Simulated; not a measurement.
**A faulty run on liquid HfO2 at 3173 K (129 atoms)**

Program: an electronic-structure code. The cell: 43 Hf and 86 O.

File input.yaml:

```yaml
crystal:
  lattice:
    - [12.2605, 0.0, 0.0]
    - [0.0, 12.2605, 0.0]
    - [0.0, 0.0, 12.2605]
  atoms:
    - { symbol: Hf, position: [0.2745, 0.61049, 0.51155] }
    - { symbol: Hf, position: [0.76572, 0.24998, 0.28381] }
    - { symbol: Hf, position: [0.01027, 0.37635, 0.0962] }
    - { symbol: Hf, position: [0.99843, 0.15268, 0.43422] }
    - { symbol: Hf, position: [0.25129, 0.23794, 0.12022] }
    - { symbol: Hf, position: [0.28257, 0.49653, 0.98226] }
    - { symbol: Hf, position: [0.03309, 0.91054, 0.79716] }
    - { symbol: Hf, position: [0.53041, 0.28881, 0.95434] }
    - { symbol: Hf, position: [0.59262, 0.46796, 0.46128] }
    - { symbol: Hf, position: [0.55295, 0.66616, 0.64593] }
    - { symbol: Hf, position: [0.49975, 0.70211, 0.00202] }
    - { symbol: Hf, position: [0.25998, 0.80954, 0.69982] }
    - { symbol: Hf, position: [0.60645, 0.99581, 0.94088] }
    - { symbol: Hf, position: [0.81141, 0.25827, 0.93948] }
    - { symbol: Hf, position: [0.28502, 0.15412, 0.515] }
    - { symbol: Hf, position: [0.07001, 0.18259, 0.72036] }
    - { symbol: Hf, position: [0.32627, 0.63593, 0.25637] }
    - { symbol: Hf, position: [0.1075, 0.90816, 0.4858] }
    [... 105 atom lines left out ...]
    - { symbol: O, position: [0.25749, 0.8524, 0.52816] }
    - { symbol: O, position: [0.7944, 0.93055, 0.50179] }
    - { symbol: O, position: [0.44203, 0.49555, 0.54336] }
    - { symbol: O, position: [0.14644, 0.48468, 0.53974] }
    - { symbol: O, position: [0.25505, 0.51523, 0.36218] }
    - { symbol: O, position: [0.8988, 0.13962, 0.2825] }
kpoints:
  mp_grid: { grid: [1, 1, 1] }
hamiltonian:
  xc: pbe
scf:
  occupations: { method: fixed }
  eigensolver:
    kind:
      support_functions: { accuracy: low, density_matrix: { truncated: {} } }
  max_iter: 75
output:
  forces: true
  eigenvalues: true
  populations: true
```

Launch:

```console
> dft run input.yaml --threads 16 --pin off --max-ram 31232MiB --backend cpu --events-out ev --progress --plain --runs-dir out
```

What it wrote:

```text
Error: 2 input errors — fix all and re-run
  1. scf.eigensolver.kind.support_functions.density_matrix.truncated with output.eigenvalues: true / output.band_residual_tolerance — output.eigenvalues: true solves for levels over bands that are not computed with a truncated density matrix; leave output.eigenvalues out, or use density_matrix: full
  2. scf.eigensolver.kind.support_functions.density_matrix.truncated with output.populations / output.dos.projected / output.hubbard — populations and occupation matrices are of bands that are not computed with a truncated density matrix; use density_matrix: full
```

The job ended after 0.03 s (16 threads of Arm Neoverse V2, shared host; peak memory 0.032 GiB).

What is at fault here, and what would mend it?

Levels asked of a truncated density matrix: support_functions.accuracy = "low", support_functions.density_matrix.truncated = {}, scf.occupations.method = "fixed" and scf.occupations.width removed.

The fix is to ask for no levels or populations, or keep the full density matrix.

The program refused it before any cycle.

[Logs are printed without paths, hosts, clocks, repeated set-up lines and the standing remarks that a program may print on its own settings, such as how far it seeks lower states.]

[Hosts, paths, dates, database ids (printed as entryN), source tags and the programs' standing remarks are cut or masked in the printed files.]
